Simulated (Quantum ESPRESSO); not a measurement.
**Moments of CuNi from a parallel start**

Wanted: the size of the moments of CuNi in the parallel state.

Program: Quantum ESPRESSO 7.5. Level of theory: PBE; plane waves with GBRV 1.5 PBE potentials, no spin-orbit coupling. Results are calculated unless marked as measured.

### Step 1. Set-up

Symmetry: P4_2/mmc, No. 131, tetragonal system. Conventional cell: a = 3.570 Å, b = 3.570 Å, c = 7.139 Å, α = 90.00°, β = 90.00°, γ = 90.00°. Nearest to Cu lie 8 Ni at 2.52 Å and 4 Cu at 2.52 Å. Nearest to Ni lie 8 Cu at 2.52 Å and 4 Ni at 2.52 Å. Ni has 8 Cu at 2.52 Å and 4 Ni at 2.52 Å nearest. Farther neighbours are not listed.

The cell was typed by rule, not taken from a database of measured structures.

### Step 2. Run 1 (ferro ++++)

The signs are those of the starting moments on the seeded atoms, the atoms that are given a moment.

File pw.in:

```
&CONTROL
  calculation = 'scf'
  prefix = 'pwscf'
  outdir = './tmp'
  pseudo_dir = './pseudo'
  disk_io = 'nowf'
/
&SYSTEM
  ibrav = 0
  celldm(1) = 8
  nat = 8
  ntyp = 2
  ecutwfc = 40
  ecutrho = 280
  nbnd = 91
  occupations = 'smearing'
  smearing = 'fd'
  degauss = 0.00367493
  nspin = 2
  starting_magnetization(1) = 0
  starting_magnetization(2) = 0.0389
/
&ELECTRONS
  conv_thr = 1.6d-08
  electron_maxstep = 150
  mixing_beta = 0.3
/
ATOMIC_SPECIES
Cu     63.5460 cu_pbe_v1.2.uspp.F.UPF
Ni     58.6934 ni_pbe_v1.4.uspp.F.UPF
CELL_PARAMETERS alat
   0.8431721752315    0.0000000000000    0.0000000000000
   0.0000000000000    0.8431721752315    0.0000000000000
   0.0000000000000    0.0000000000000    1.6863443504629
ATOMIC_POSITIONS crystal
Cu      0.0000000000    0.0000000000    0.0000000000
Ni      0.5000000000    0.5000000000    0.0000000000
Cu      0.5000000000    0.0000000000    0.2500000000
Ni      0.0000000000    0.5000000000    0.2500000000
Ni      0.0000000000    0.0000000000    0.5000000000
Cu      0.5000000000    0.5000000000    0.5000000000
Cu      0.5000000000    0.0000000000    0.7500000000
Ni      0.0000000000    0.5000000000    0.7500000000
K_POINTS automatic
9 9 5 0 0 0
```

Run with:

```
$ OMP_NUM_THREADS=1 mpirun -n 4 pw.x -nk 4 -in pw.in > pw.out
```

Output:

```text
Program PWSCF v.7.5 starts

     Message from routine setup:
     using ibrav=0 with symmetry is DISCOURAGED, use correct ibrav instead

     K-points division:     npool     =       4
     Subspace diagonalization in iterative solution of the eigenvalue problem:

     G-vector sticks info
     --------------------
     sticks:   dense  smooth     PW     G-vecs:    dense   smooth      PW
     Sum        1005     577    177                48475    20959    3493

     Using Slab Decomposition

     bravais-lattice index     =            0
     lattice parameter (alat)  =       8.0000  a.u.
     unit-cell volume          =     613.8309 (a.u.)^3
     number of atoms/cell      =            8
     number of atomic types    =            2
     number of electrons       =       148.00
     number of Kohn-Sham states=           91
     kinetic-energy cutoff     =      40.0000  Ry
     charge density cutoff     =     280.0000  Ry
     scf convergence threshold =      1.6E-08
     mixing beta               =       0.3000
     number of iterations used =            8  plain     mixing
     Exchange-correlation=  SLA  PW   PBX  PBC
                           (   1   4   3   4   0   0   0)

     celldm(1)=   8.000000  celldm(2)=   0.000000  celldm(3)=   0.000000
     celldm(4)=   0.000000  celldm(5)=   0.000000  celldm(6)=   0.000000

     crystal axes: (cart. coord. in units of alat)
               a(1) = (   0.843172   0.000000   0.000000 )
               a(2) = (   0.000000   0.843172   0.000000 )
               a(3) = (   0.000000   0.000000   1.686344 )

     reciprocal axes: (cart. coord. in units 2 pi/alat)
               b(1) = (  1.185997  0.000000  0.000000 )
               b(2) = (  0.000000  1.185997  0.000000 )
               b(3) = (  0.000000  0.000000  0.592999 )

     PseudoPot. # 1 for Cu read from file:
     cu_pbe_v1.2.uspp.F.UPF
     Pseudo is Ultrasoft + core correction, Zval = 19.0
     Generated by new atomic code, or converted to UPF format
     Using radial grid of  867 points,  6 beta functions with:
                l(1) =   0
                l(2) =   0
                l(3) =   1
                l(4) =   1
                l(5) =   2
                l(6) =   2
     Q(r) pseudized with  8 coefficients,  rinner =    1.150   1.150   1.150
                                                       1.150   1.150

     PseudoPot. # 2 for Ni read from file:
     ni_pbe_v1.4.uspp.F.UPF
     Pseudo is Ultrasoft + core correction, Zval = 18.0
     Generated by new atomic code, or converted to UPF format
     Using radial grid of  865 points,  6 beta functions with:
                l(1) =   0
                l(2) =   0
                l(3) =   1
                l(4) =   1
                l(5) =   2
                l(6) =   2
     Q(r) pseudized with 10 coefficients,  rinner =    0.980   0.980   0.980
                                                       0.980   0.980

     atomic species   valence    mass     pseudopotential
     Cu               19.00    63.54600     Cu( 1.00)
     Ni               18.00    58.69340     Ni( 1.00)

     Starting magnetic structure
     atomic species   magnetization
     Cu              0.000
     Ni              0.039

     16 Sym. Ops., with inversion, found ( 8 have fractional translation)

   Cartesian axes

     site n.     atom                  positions (alat units)
         1        Cu     tau(   1) = (   0.0000000   0.0000000   0.0000000  )
         2        Ni     tau(   2) = (   0.4215861   0.4215861   0.0000000  )
         3        Cu     tau(   3) = (   0.4215861   0.0000000   0.4215861  )
         4        Ni     tau(   4) = (   0.0000000   0.4215861   0.4215861  )
         5        Ni     tau(   5) = (   0.0000000   0.0000000   0.8431722  )
         6        Cu     tau(   6) = (   0.4215861   0.4215861   0.8431722  )
         7        Cu     tau(   7) = (   0.4215861   0.0000000   1.2647583  )
         8        Ni     tau(   8) = (   0.0000000   0.4215861   1.2647583  )

     number of k points=    45  Fermi-Dirac smearing, width (Ry)=  0.0037
                       cart. coord. in units 2pi/alat
        k(    1) = (   0.0000000   0.0000000   0.0000000), wk =   0.0024691
        k(    2) = (   0.0000000   0.0000000   0.1185997), wk =   0.0049383
        k(    3) = (   0.0000000   0.0000000   0.2371995), wk =   0.0049383
        k(    4) = (   0.0000000   0.1317775   0.0000000), wk =   0.0098765
        k(    5) = (   0.0000000   0.1317775   0.1185997), wk =   0.0197531
        [... 40 further k-points ...]

     Dense  grid:    48475 G-vectors     FFT dimensions: (  36,  36,  72)

     Smooth grid:    20959 G-vectors     FFT dimensions: (  30,  30,  60)

     Check: negative core charge=   -0.000012
     Generating pointlists ...
     new r_m :   0.2459 (alat units)  1.9675 (a.u.) for type    1
     new r_m :   0.2459 (alat units)  1.9675 (a.u.) for type    2

     Initial potential from superposition of free atoms

     starting charge     136.0000, renormalised to     148.0000
     Starting wfcs are  104 randomized atomic wfcs

     Self-consistent Calculation

     iteration #  1     ecut=    40.00 Ry     beta= 0.30
     Davidson diagonalization with overlap
     ethr =  1.00E-02,  avg # of iterations =  3.1

     total energy              =   -2952.11037869 Ry
     estimated scf accuracy    <     145.19434562 Ry

     total magnetization       =     1.59 Bohr mag/cell
     absolute magnetization    =     1.71 Bohr mag/cell

     iteration #  2     ecut=    40.00 Ry     beta= 0.30
     Davidson diagonalization with overlap
     ethr =  1.00E-02,  avg # of iterations =  3.5

     total energy              =   -2985.11573798 Ry
     estimated scf accuracy    <      19.84230190 Ry

     total magnetization       =     0.08 Bohr mag/cell
     absolute magnetization    =     0.31 Bohr mag/cell

     iteration #  3     ecut=    40.00 Ry     beta= 0.30
     Davidson diagonalization with overlap
     ethr =  1.00E-02,  avg # of iterations =  2.1

     total energy              =   -2988.05271421 Ry
     estimated scf accuracy    <       2.43115860 Ry

     total magnetization       =     2.62 Bohr mag/cell
     absolute magnetization    =     2.77 Bohr mag/cell

     [... further iterations left out ...]

     iteration # 15     ecut=    40.00 Ry     beta= 0.30
     Davidson diagonalization with overlap
     ethr =  7.10E-10,  avg # of iterations =  2.0

     total energy              =   -2988.21657612 Ry
     estimated scf accuracy    <       0.00000039 Ry

     total magnetization       =     1.28 Bohr mag/cell
     absolute magnetization    =     1.54 Bohr mag/cell

     iteration # 16     ecut=    40.00 Ry     beta= 0.30
     Davidson diagonalization with overlap
     ethr =  2.61E-10,  avg # of iterations =  2.0

     total energy              =   -2988.21657626 Ry
     estimated scf accuracy    <       0.00000005 Ry

     total magnetization       =     1.28 Bohr mag/cell
     absolute magnetization    =     1.53 Bohr mag/cell

     iteration # 17     ecut=    40.00 Ry     beta= 0.30
     Davidson diagonalization with overlap
     ethr =  3.70E-11,  avg # of iterations =  2.1

     total energy              =   -2988.21657628 Ry
     estimated scf accuracy    <       0.00000002 Ry

     total magnetization       =     1.28 Bohr mag/cell
     absolute magnetization    =     1.53 Bohr mag/cell

     iteration # 18     ecut=    40.00 Ry     beta= 0.30
     Davidson diagonalization with overlap
     ethr =  1.45E-11,  avg # of iterations =  2.0

     Magnetic moment per site  (integrated on atomic sphere of radius R)
     atom   1 (R=0.246)  charge= 17.7773  magn=  0.0117
     atom   2 (R=0.246)  charge= 16.7548  magn=  0.3448
     atom   3 (R=0.246)  charge= 17.7742  magn=  0.0113
     atom   4 (R=0.246)  charge= 16.7614  magn=  0.3155
     atom   5 (R=0.246)  charge= 16.7548  magn=  0.3448
     atom   6 (R=0.246)  charge= 17.7773  magn=  0.0117
     atom   7 (R=0.246)  charge= 17.7742  magn=  0.0113
     atom   8 (R=0.246)  charge= 16.7614  magn=  0.3155

     End of self-consistent calculation

     [... lines left out ...]
     the Fermi energy is    16.6784 ev

!    total energy              =   -2988.21657629 Ry
     estimated scf accuracy    <          8.0E-09 Ry
     smearing contrib. (-TS)   =      -0.00490017 Ry
     internal energy E=F+TS    =   -2988.21167612 Ry

     The total energy is F=E-TS. E is the sum of the following terms:
     one-electron contribution =   -1842.84649075 Ry
     hartree contribution      =    1013.87357238 Ry
     xc contribution           =    -297.53096235 Ry
     ewald contribution        =   -1861.70779541 Ry

     total magnetization       =     1.28 Bohr mag/cell
     absolute magnetization    =     1.53 Bohr mag/cell

     convergence has been achieved in  18 iterations

=------------------------------------------------------------------------------=
   JOB DONE.
=------------------------------------------------------------------------------=
```

Elapsed: 3.4 min, on 4 MPI ranks of Arm Neoverse V2, shared host; peak memory 0.84 GiB; 13 min of CPU time.

Spin moment in the atom's sphere by atom:

| atom | spin moment in the atom's sphere (μB) |
| --- | --- |
| Cu1 | 0.012 |
| Ni2 | 0.345 |
| Cu3 | 0.011 |
| Ni4 | 0.316 |
| Ni5 | 0.345 |
| Cu6 | 0.012 |
| Cu7 | 0.011 |
| Ni8 | 0.316 |

Read from the output:

```
smearing term TS       : 0.06667 eV
magnetization          : 1.281 μB
absolute magnetization : 1.533 μB
final state            : ferromagnetic
```

Spin density in the ac plane at fractional y = 0.000, with atoms of Cu and Ni within 0.2 Å of it.

Ten even steps from '_' (-0.03 × 1e-1 e/Å³) to '@' (9.96 × 1e-1 e/Å³), each cell a mean:
```
____________________________
____________________________
____________________________
____________________________
____________________________
____________________________
____________________________
____________________________
____________________________
____________________________
==::______________________::
@@==..__________________..++
**--____________________..--
..__________________________
____________________________
____________________________
____________________________
____________________________
____________________________
____________________________
____________________________
____________________________
____________________________
____________________________
```
Columns run along a (3.6 Å), rows up along c (7.1 Å). Atoms in or near the plane, at fractional coordinates: Cu at (0.00, 0.00), Cu at (0.50, 0.25), Ni at (0.00, 0.50), Cu at (0.50, 0.75).

Valence density in the ac plane at fractional y = 0.000, with atoms of Cu and Ni within 0.2 Å of it. It is the smooth field of the valence electrons, not physical close to the nuclei.

Ten steps, logarithmic in the rise over the least value, from '_' (0 e/Å³) to '@' (68 e/Å³), each cell a mean:
```
%%##==..______________::++##
++==::________________..::==
....______________________..
__________..::--::..________
________..==##%%**--..______
________::++%%@@%%++..______
________::++##%%##==..______
________..::==++==::________
..__________......__________
--::..__________________..::
##**==..______________..==**
%%%%++..______________::**%%
%%##==..______________::++##
++==::________________..::==
....______________________..
__________..::--::..________
________..==##%%**--..______
________::++%%@@%%++..______
________::++##%%##==..______
________..::==++==::________
____________......__________
--::..__________________..::
%%**--..______________..==##
@@%%++..______________::++%%
```
Columns run along a (3.6 Å), rows up along c (7.1 Å). Atoms in or near the plane, at fractional coordinates: Cu at (0.00, 0.00), Cu at (0.50, 0.25), Ni at (0.00, 0.50), Cu at (0.50, 0.75).

### Step 3. Start 2: no spin polarisation

Edit pw.in of step 2 so:

```diff
@@ -14,3 +14,3 @@
   ecutrho = 280
-  nbnd = 91
+  nbnd = 90
   occupations = 'smearing'
@@ -18,5 +18,2 @@
   degauss = 0.00367493
-  nspin = 2
-  starting_magnetization(1) = 0
-  starting_magnetization(2) = 0.0389
 /
```

Output:

```text
[banner, memory and clock lines left out]
Program PWSCF v.7.5 starts

     Message from routine setup:
     using ibrav=0 with symmetry is DISCOURAGED, use correct ibrav instead

     bravais-lattice index     =            0
     lattice parameter (alat)  =       8.0000  a.u.
     unit-cell volume          =     613.8309 (a.u.)^3
     number of atoms/cell      =            8
     number of atomic types    =            2
     number of electrons       =       148.00
     number of Kohn-Sham states=           90
     kinetic-energy cutoff     =      40.0000  Ry
     charge density cutoff     =     280.0000  Ry
     scf convergence threshold =      1.6E-08
     mixing beta               =       0.3000
     number of iterations used =            8  plain     mixing
     Exchange-correlation=  SLA  PW   PBX  PBC
                           (   1   4   3   4   0   0   0)

     celldm(1)=   8.000000  celldm(2)=   0.000000  celldm(3)=   0.000000
     celldm(4)=   0.000000  celldm(5)=   0.000000  celldm(6)=   0.000000

     crystal axes: (cart. coord. in units of alat)
               a(1) = (   0.843172   0.000000   0.000000 )
               a(2) = (   0.000000   0.843172   0.000000 )
               a(3) = (   0.000000   0.000000   1.686344 )

     reciprocal axes: (cart. coord. in units 2 pi/alat)
               b(1) = (  1.185997  0.000000  0.000000 )
               b(2) = (  0.000000  1.185997  0.000000 )
               b(3) = (  0.000000  0.000000  0.592999 )

     PseudoPot. # 1 for Cu read from file:
     cu_pbe_v1.2.uspp.F.UPF
     Pseudo is Ultrasoft + core correction, Zval = 19.0

     PseudoPot. # 2 for Ni read from file:
     ni_pbe_v1.4.uspp.F.UPF
     Pseudo is Ultrasoft + core correction, Zval = 18.0

     atomic species   valence    mass     pseudopotential
     Cu               19.00    63.54600     Cu( 1.00)
     Ni               18.00    58.69340     Ni( 1.00)

     16 Sym. Ops., with inversion, found ( 8 have fractional translation)

   Cartesian axes

     site n.     atom                  positions (alat units)
         1        Cu     tau(   1) = (   0.0000000   0.0000000   0.0000000  )
         2        Ni     tau(   2) = (   0.4215861   0.4215861   0.0000000  )
         3        Cu     tau(   3) = (   0.4215861   0.0000000   0.4215861  )
         4        Ni     tau(   4) = (   0.0000000   0.4215861   0.4215861  )
         5        Ni     tau(   5) = (   0.0000000   0.0000000   0.8431722  )
         6        Cu     tau(   6) = (   0.4215861   0.4215861   0.8431722  )
         7        Cu     tau(   7) = (   0.4215861   0.0000000   1.2647583  )
         8        Ni     tau(   8) = (   0.0000000   0.4215861   1.2647583  )

     number of k points=    45  Fermi-Dirac smearing, width (Ry)=  0.0037
                       cart. coord. in units 2pi/alat
        k(    1) = (   0.0000000   0.0000000   0.0000000), wk =   0.0049383
        k(    2) = (   0.0000000   0.0000000   0.1185997), wk =   0.0098765
        k(    3) = (   0.0000000   0.0000000   0.2371995), wk =   0.0098765
        k(    4) = (   0.0000000   0.1317775   0.0000000), wk =   0.0197531
        k(    5) = (   0.0000000   0.1317775   0.1185997), wk =   0.0395062
        [... 40 further k-points ...]

     Dense  grid:    48475 G-vectors     FFT dimensions: (  36,  36,  72)

     Smooth grid:    20959 G-vectors     FFT dimensions: (  30,  30,  60)

     Check: negative core charge=   -0.000012

     Initial potential from superposition of free atoms

     starting charge     136.0000, renormalised to     148.0000
     Starting wfcs are  104 randomized atomic wfcs

     Self-consistent Calculation

     iteration #  1     ecut=    40.00 Ry     beta= 0.30
     Davidson diagonalization with overlap
     ethr =  1.00E-02,  avg # of iterations =  3.1

     total energy              =   -2951.97750953 Ry
     estimated scf accuracy    <     145.46487616 Ry

     iteration #  2     ecut=    40.00 Ry     beta= 0.30
     Davidson diagonalization with overlap
     ethr =  1.00E-02,  avg # of iterations =  3.6

     total energy              =   -2985.11500551 Ry
     estimated scf accuracy    <      19.92818863 Ry

     [... further iterations left out ...]

     iteration # 13     ecut=    40.00 Ry     beta= 0.30
     Davidson diagonalization with overlap
     ethr =  2.40E-10,  avg # of iterations =  3.0

     total energy              =   -2988.21503193 Ry
     estimated scf accuracy    <       0.00000018 Ry

     iteration # 14     ecut=    40.00 Ry     beta= 0.30
     Davidson diagonalization with overlap
     ethr =  1.20E-10,  avg # of iterations =  2.0

     End of self-consistent calculation

     [... lines left out ...]
     the Fermi energy is    16.6351 ev

!    total energy              =   -2988.21503199 Ry
     estimated scf accuracy    <          7.6E-09 Ry
     smearing contrib. (-TS)   =      -0.00607662 Ry
     internal energy E=F+TS    =   -2988.20895536 Ry

     The total energy is F=E-TS. E is the sum of the following terms:
     one-electron contribution =   -1842.91170635 Ry
     hartree contribution      =    1013.93712051 Ry
     xc contribution           =    -297.52657411 Ry
     ewald contribution        =   -1861.70779541 Ry

     convergence has been achieved in  14 iterations
```

It took 81 s on 4 MPI ranks; peak memory 0.58 GiB; 5.4 min of CPU time.

Read from the output:

- smearing term TS: 0.08268 eV
- final state: non-magnetic (no spin polarisation)

### Step 4. The states side by side

An order is kept where moments of 0.15 μB or more survive with the typed signs; meshes match where a doubled cell samples the same k points as the first cell.

Orders:

| start | final state | typed order kept | energy over the lowest (meV a seeded atom) | largest site moment (μB) | net moment (μB a cell of the first run) | mesh matched | CPU time (s) |
| --- | --- | --- | --- | --- | --- | --- | --- |
| ferro ++++ | ferromagnetic | yes | 0 | 0.3448 | 1.281 | yes | 807.4 |
| no spin polarisation | non-magnetic | - | 5.253 | 0 | 0 | yes | 323.4 |

### Step 5. Results

- state found: ferromagnetic (from ferro ++++)
- largest site moment: 0.345 μB
- state without moments: 5.25 meV a seeded atom higher

At this level spin polarisation gains little. No opposed start was run, so this says nothing of the order that the crystal takes. The cell was built by rule and the atoms were not relaxed, which can move these energies.

[Logs and program files are shortened in this print: banners, set-up blocks, solver, clock and traceback lines can be left out without a mark of their own.]

[Logs are printed without paths, hosts, clocks, repeated set-up lines and the standing remarks that a program may print on its own settings, such as how far it seeks lower states.]

[Hosts, paths, dates, database ids (printed as entryN), source tags and the programs' standing remarks are cut or masked in the printed files.]

[Where a cell is said to come from a database of computed structures, the database is the Materials Project.]
